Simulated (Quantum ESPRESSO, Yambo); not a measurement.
# A GW run on CdCl2 (1T monolayer) in Yambo, with inputs changed

What do changed inputs do to GW on CdCl2 (1T monolayer)?

Main program and level: Yambo 5.3.0; PBE and many-body steps on it, plane waves.

## 1. The starting structure

The cell holds 3 atoms: 1 Cd and 2 Cl. Cell: a = 3.905 Å, b = 3.905 Å, c = 15.000 Å, α = 90.0°, β = 90.0°, γ = 120.0°. Vacuum lies along c.

Coordinates:

```xyz
3
Lattice="3.9047 0.0000 0.0000 -1.9524 3.3816 0.0000 0.0000 0.0000 15.0000" Properties=species:S:1:pos:R:3
Cd    0.0000    0.0000    7.5000
Cl    0.0000    2.2544    8.9365
Cl    1.9524    1.1272    6.0635
```

The structure was relaxed with PBE. The runs that relaxed it are not among those shown.

## 2. Base

This step: Yambo 5.3.0; G0W0 on PBE, plane waves, norm-conserving pseudopotentials.

G0W0 replaces the xc potential by the self-energy, built once from these orbitals. Only a window of levels is corrected, while the sums run over the empty bands that the input names.

Contents of gw2.in:

```
HF_and_locXC
gw0
dyson
ppa
em1d
rim_cut
rim_w
RandQpts= 3000000
RandGvec= 100 RL
CUTGeo= "slab z"
RandGvecW= 9 RL
EXXRLvcs= 94 Ry
VXCRLvcs= 376 Ry
Chimod= "HARTREE"
% BndsRnXp
 1 | 139 |
%
NGsBlkXp= 9.5 Ry
% LongDrXp
 1 | 1 | 0 |
%
% GbndRnge
 1 | 139 |
%
DysSolver= "n"
ExtendOut
PPAPntXp= 27.21138 eV
% QPkrange
 1 | 1 | 16 | 19 |
%
```

Run with:

```console
$ OMP_NUM_THREADS=1 mpirun -n 4 yambo -F gw2.in -J gw2 -C gw2 > gw2.log
```

Log:

```text
 Yambo, version 5.3.0

 [02] CORE Variables Setup
 =========================

  [... cell, symmetries and grids as in the set-up ...]

  [02.05] Energies & Occupations
  ==============================

  [X] === General ===
  [X] Electronic Temperature                        :  0.000000  0.000000 [eV K]
  [X] Bosonic    Temperature                        :  0.000000  0.000000 [eV K]
  [X] Finite Temperature mode                       : no
  [X] El. density                                   :  0.17166E+24 [cm-3]
  [X] Fermi Level                                   : -3.590324 [eV]

  [X] === Gaps and Widths ===
  [X] Conduction Band Min                           :  3.903396 [eV]
  [X] Valence Band Max                              :  0.000000 [eV]
  [X] Filled Bands                                  :  17
  [X] Empty Bands                                   :   18  280
  [X] Direct Gap                                    :  3.903396 [eV]
  [X] Direct Gap localized at k                     :  1
  [X] Indirect Gap                                  :  3.903396 [eV]
  [X] Indirect Gap between kpts                     :  1  1
  [X] Last valence band width                       :  0.214934 [eV]
  [X] 1st conduction band width                     :  1.400817 [eV]

 [03] Transferred momenta grid and indexing
 ==========================================

 IBZ Q-points                                      :   7
 BZ  Q-points                                      :   36

 K/Q-points units:
 rlu = crystal or reduced units; cc = cartesian coordinates; iku = interal k-units

 Q [1]          [rlu]:  0.000000  0.000000  0.000000
 Q [2]          [rlu]: -0.19982E-16  0.16667       0.0000
 Q [3]          [rlu]: -0.39965E-16  0.33333       0.0000
 Q [4]          [rlu]:  0.59947E-16 -0.50000       0.0000
 Q [5]          [rlu]:  0.166667  0.166667  0.000000
 Q [6]          [rlu]:  0.166667  0.333333  0.000000
 Q [7]          [rlu]:  0.333333  0.333333  0.000000

 [04] Coloumb potential Random Integration (RIM)
 ===============================================

 Performing RIM of v_slab

  [04.01] RIM initialization
  ==========================

  * Diagonal components only detected *

  8 x (sBL volume)        :  0.041240 [a.u.]
  sBZ random points       :  3000000
  Points outside the sBZ  :  24000829
  RL volume               :  0.185582 [a.u.]
  Integrated volume       :  0.185576 [a.u.]

  [04.02] RIM integrals
  =====================

  Gamma point sphere radius             :  0.038478 [a.u.]
  Points outside the sphere             :  2398884
  [Int_sBZ(q=0) 1/q^2]*(Vol_sBZ)^(-1/3) =:  7.481087
                                 should be <:  7.795600

  Summary of Coulomb integrals for non-metallic bands |Q|[au] RIM/Bare

  Q [1] 0.100000E-4 0.959655 * Q [2] 0.163873 0.993951
  Q [5] 0.283836 1.023601 * Q [3] 0.327745 1.022738
  Q [6] 0.433566 1.017396 * Q [4] 0.491618 1.014567
  Q [7] 0.567672 1.011260
  Non-periodic chartesian directions : none
  Optical renormalization            :  28.34589 [au]
  Polarizability dimension           : length

 [05] Coloumb potential CutOffslab
 =================================

 Cut directionsZ
 Slab Cutoff:Z
 Symmetry test passed : yes

 [06] Dipoles
 ============

  [06.01] Setup: observables and procedures
  =========================================

  [WARNING] [x,Vnl] slows the Dipoles computation. To neglect it rename the ns.kb_pp file

 [07] Dynamic Dielectric Matrix (PPA)
 ====================================

 [WR./gw2//ndb.pp]---------------------------------------------------------------
  Brillouin Zone Q/K grids (IBZ/BZ)                :    7   36    7   36
  RL vectors                                       :  24237 [WF]
  Coulomb cutoff potential                         : slab z
  Electronic Temperature                           :  0.000000 [K]
  Bosonic    Temperature                           :  0.000000 [K]
  PPA    diel. fun.  energies                      : Perdew, Burke & Ernzerhof(X)+Perdew, Burke & Ernzerhof(C)
  wavefunctions                                    : Perdew, Burke & Ernzerhof(X)+Perdew, Burke & Ernzerhof(C)
  Global Gauge                                     : length
  X matrix size                                    :   761
  X band range                                     :    1  139
  X e/h energy range                               : -1.000000 -1.000000 [eV]
  X Time ordering                                  : R
  X Hxc Kernel                                     : HARTREE
  X Drude frequency                                :  0.000000  0.000000
  X poles                                          :  100.0000 [o/o]
  RL vectors in the sum                            :  24237
  [r,Vnl] included                                 : yes
  Field direction                                  :  0.707107E-5  0.707107E-5   0.00000
  BZ energy Double Grid                            : no
  BZ energy DbGd points                            : 0
  BZ Q point size factor                           : -1.000000
  X Optical Averaged directions                    : none

 [08] Local Exchange-Correlation + Non-Local Fock
 ================================================

 [VXC] Plane waves :  164551
 [EXS] Plane waves :  20607

 QP @ state[ 1 ] K range:  1  1
 QP @ state[ 1 ] b range:  16  19

 [xc] Functional : Perdew, Burke & Ernzerhof(X)+Perdew, Burke & Ernzerhof(C)
 [xc] LIBXC used to calculate xc functional
  PP Number of Atomic Species                      :  2
  NLCC RL compoments                               :  164551
  PP Number of Atomic Species                      :  2
  NLCC RL compoments                               :  164551

 [xc] E_xc :  -21.15709 [Ha]
      E_xc :  -42.31419 [Ry]

  Local XC kind (lXC) : Perdew, Burke & Ernzerhof(X)+Perdew, Burke & Ernzerhof(C)
  Non-Local XC kind (nlXC) : Hartree-Fock

  Corrections @ K [1] :  [eV]
 <16|nlXC|16> = -20.33684 -0.40962E-17 <16|lXC|16> = -16.08492 -0.94515E-32
 <17|nlXC|17> = -20.33684  0.10497E-16 <17|lXC|17> = -16.08492  0.37763E-15
 <18|nlXC|18> = -7.471636 -0.18808E-18 <18|lXC|18> = -11.55464  0.83765E-27
 <19|nlXC|19> = -4.500408 -0.14342E-17 <19|lXC|19> = -8.551510  0.94408E-16

 [09] Dyson equation: Newton solver
 ==================================

  [09.01] RIM-W interpolation
  ===========================

  [WARNING] RIM-W works only for 2D semiconductors with slab cutoff
  Found compatible q grid: 2D
  q_min[ 1 ]:  0.16667      0.13143E-11   0.0000     [rlu]
   0.166667  0.083333  0.000000 [iku]
  q_min[ 2 ]:  0.19982E-16  0.16667       0.0000     [rlu]
  -0.49286E-11  0.16667       0.0000     [iku]
  G-vectors :   9
  G-vectors loaded:   61
  Number of interpolated frequencies:  2

  Evaluating coefficients q = 0
  Evaluating coefficients q = 0

  [09.02] RIM-W integrals
  =======================

  8 x (sBL volume)        :  0.041240 [a.u.]
  sBZ random points       :  3000000
  Points outside the sBZ  :  24000829
  RL volume               :  0.185582 [a.u.]
  Integrated volume       :  0.185576 [a.u.]

  [09.03] RIM integrals
  =====================

  Comparison between head Wc = W - v averages: < Wc > [au] RIM-W/RIM

   < -Wc [Q = 1] > 0.151006E-1 0.878974E-5 * < -Wc [Q = 2] > 0.003604 0.003477
   < -Wc [Q = 3] > 0.748307E-3 0.737078E-3 * < -Wc [Q = 4] > 0.268630E-3 0.266107E-3
   < -Wc [Q = 5] > 0.001062 0.001044 * < -Wc [Q = 6] > 0.374654E-3 0.371267E-3
   < -Wc [Q = 7] > 0.186926E-3 0.186073E-3

  Comparison between head Wc = W - v averages: < Wc > [au] RIM-W/RIM

   < -Wc [G = 1,G`=0] > 0.151006E-1 0.878974E-5 * < -Wc [G = 2,G`=0] >-0.001320 0.000000
   < -Wc [G = 3,G`=0] >-0.001320 0.000000 * < -Wc [G = 4,G`=0] > 0.205856E-4  0.00000
   < -Wc [G = 5,G`=0] > 0.205889E-4  0.00000 * < -Wc [G = 6,G`=0] > 0.778030E-4  0.00000
   < -Wc [G = 7,G`=0] > 0.778010E-4  0.00000 * < -Wc [G = 8,G`=0] >-0.193246E-4  0.00000
   < -Wc [G = 9,G`=0] >-0.193248E-4  0.00000

 [10] G0W0 (W PPA)
 =================

 [  GW  ] Bands range     :    1  139
 [GW/PPA] G damping       :  0.100000 [eV]

 QP @ state[ 1 ] K range:  1  1
 QP @ state[ 1 ] b range:  16  19

  Sc/G bands                                       :    1  139
  Sc/G damping                                     :  0.100000 ev
  Sc bands terminator                              : no
  Sx RL components                                 :  20607

  QP @ state[ 1 ] K range                          :  1  1
  QP @ state[ 1 ] b range                          :  16  19
  GF energies kind                                 : Perdew, Burke & Ernzerhof(X)+Perdew, Burke & Ernzerhof(C)
  GF WF`s kind                                     : Perdew, Burke & Ernzerhof(X)+Perdew, Burke & Ernzerhof(C)
  Xs energies kind                                 : Perdew, Burke & Ernzerhof(X)+Perdew, Burke & Ernzerhof(C)
  Xs WF`s kind                                     : Perdew, Burke & Ernzerhof(X)+Perdew, Burke & Ernzerhof(C)

 [14] Game Over & Game summary
```

The job ended after 8.4 min (4 MPI ranks of Arm Neoverse V1, shared host; peak memory 3.3 GiB; 33 min of CPU time).

This step gave:

| Quantity | Value |
| --- | --- |
| G0W0 gap on the points computed | 6.747 eV |
| starting gap on the mesh | 3.903 eV |
| k of the valence top | 0, 0, 0 |
| k of the conduction bottom | 0, 0, 0 |
| least direct G0W0 gap on the computed points | 6.747 eV |
| Z at the valence top | 0.8035 |
| Z at the conduction bottom | 0.8470 |

The gap on the mesh goes from 3.90 eV to 6.75 eV, a correction of +2.84 eV.

## 3. Fewer bands in the self-energy

gw6.in, as its differences from gw2.in of step 2:

```diff
@@ -22,3 +22,3 @@
 % GbndRnge
- 1 | 139 |
+ 1 | 27 |
 %
```

Run with:

```console
$ OMP_NUM_THREADS=1 mpirun -n 4 yambo -F gw6.in -J gw6,gw2_W -C gw6 > gw6.log
```

Log:

```text
 Yambo, version 5.3.0

 [02] CORE Variables Setup
 =========================

  [... cell, symmetries and grids as in the set-up ...]

  [02.05] Energies & Occupations
  ==============================

  [X] === General ===
  [X] Electronic Temperature                        :  0.000000  0.000000 [eV K]
  [X] Bosonic    Temperature                        :  0.000000  0.000000 [eV K]
  [X] Finite Temperature mode                       : no
  [X] El. density                                   :  0.17166E+24 [cm-3]
  [X] Fermi Level                                   : -3.590324 [eV]

  [X] === Gaps and Widths ===
  [X] Conduction Band Min                           :  3.903396 [eV]
  [X] Valence Band Max                              :  0.000000 [eV]
  [X] Filled Bands                                  :  17
  [X] Empty Bands                                   :   18  280
  [X] Direct Gap                                    :  3.903396 [eV]
  [X] Direct Gap localized at k                     :  1
  [X] Indirect Gap                                  :  3.903396 [eV]
  [X] Indirect Gap between kpts                     :  1  1
  [X] Last valence band width                       :  0.214934 [eV]
  [X] 1st conduction band width                     :  1.400817 [eV]

 [03] Transferred momenta grid and indexing
 ==========================================

 IBZ Q-points                                      :   7
 BZ  Q-points                                      :   36

 K/Q-points units:
 rlu = crystal or reduced units; cc = cartesian coordinates; iku = interal k-units

 Q [1]          [rlu]:  0.000000  0.000000  0.000000
 Q [2]          [rlu]: -0.19982E-16  0.16667       0.0000
 Q [3]          [rlu]: -0.39965E-16  0.33333       0.0000
 Q [4]          [rlu]:  0.59947E-16 -0.50000       0.0000
 Q [5]          [rlu]:  0.166667  0.166667  0.000000
 Q [6]          [rlu]:  0.166667  0.333333  0.000000
 Q [7]          [rlu]:  0.333333  0.333333  0.000000

 [04] Coloumb potential Random Integration (RIM)
 ===============================================

 Summary of Coulomb integrals for non-metallic bands |Q|[au] RIM/Bare

 Q [1] 0.100000E-4 0.959655 * Q [2] 0.163873 0.993951
 Q [5] 0.283836 1.023601 * Q [3] 0.327745 1.022738
 Q [6] 0.433566 1.017396 * Q [4] 0.491618 1.014567
 Q [7] 0.567672 1.011260
 Non-periodic chartesian directions : none
 Optical renormalization            :  28.34589 [au]
 Polarizability dimension           : length

 [05] Coloumb potential CutOff slab z
 ====================================

 [06] Dipoles
 ============

  [06.01] Setup: observables and procedures
  =========================================

 [07] Dynamic Dielectric Matrix (PPA)
 ====================================

  Sc/G bands                                       :   1  27
  Sc/G damping                                     :  0.100000 ev
  Sc bands terminator                              : no
  Sx RL components                                 :  20607

  QP @ state[ 1 ] K range                          :  1  1
  QP @ state[ 1 ] b range                          :  16  19
  GF energies kind                                 : Perdew, Burke & Ernzerhof(X)+Perdew, Burke & Ernzerhof(C)
  GF WF`s kind                                     : Perdew, Burke & Ernzerhof(X)+Perdew, Burke & Ernzerhof(C)
  Xs energies kind                                 : Perdew, Burke & Ernzerhof(X)+Perdew, Burke & Ernzerhof(C)
  Xs WF`s kind                                     : Perdew, Burke & Ernzerhof(X)+Perdew, Burke & Ernzerhof(C)

 [14] Game Over & Game summary
```

Run time: 31 s. Hardware: 4 MPI ranks; peak memory 3.3 GiB.

Numbers from this step:

- G0W0 gap on the points computed: 6.665 eV
- starting gap on the mesh: 3.903 eV
- k of the valence top: 0, 0, 0
- k of the conduction bottom: 0, 0, 0
- least direct G0W0 gap on the computed points: 6.665 eV
- Z at the valence top: 0.8221
- Z at the conduction bottom: 0.8656

(Part 1 of 2 ends here.)

[Paths, hosts, dates, memory and timing lines, banners, echoed tables and standing remarks are left out of the program output.]

[Logs are printed without paths, hosts, clocks, repeated set-up lines and the standing remarks that a program may print on its own settings, such as how far it seeks lower states.]

[Runs of the session that timed out or met a known fault of the program may be left out.]

[Hosts, paths, dates, database ids (printed as entryN), source tags and the programs' standing remarks are cut or masked in the printed files.]

[This study's Quantum ESPRESSO runs used version 7.5.]
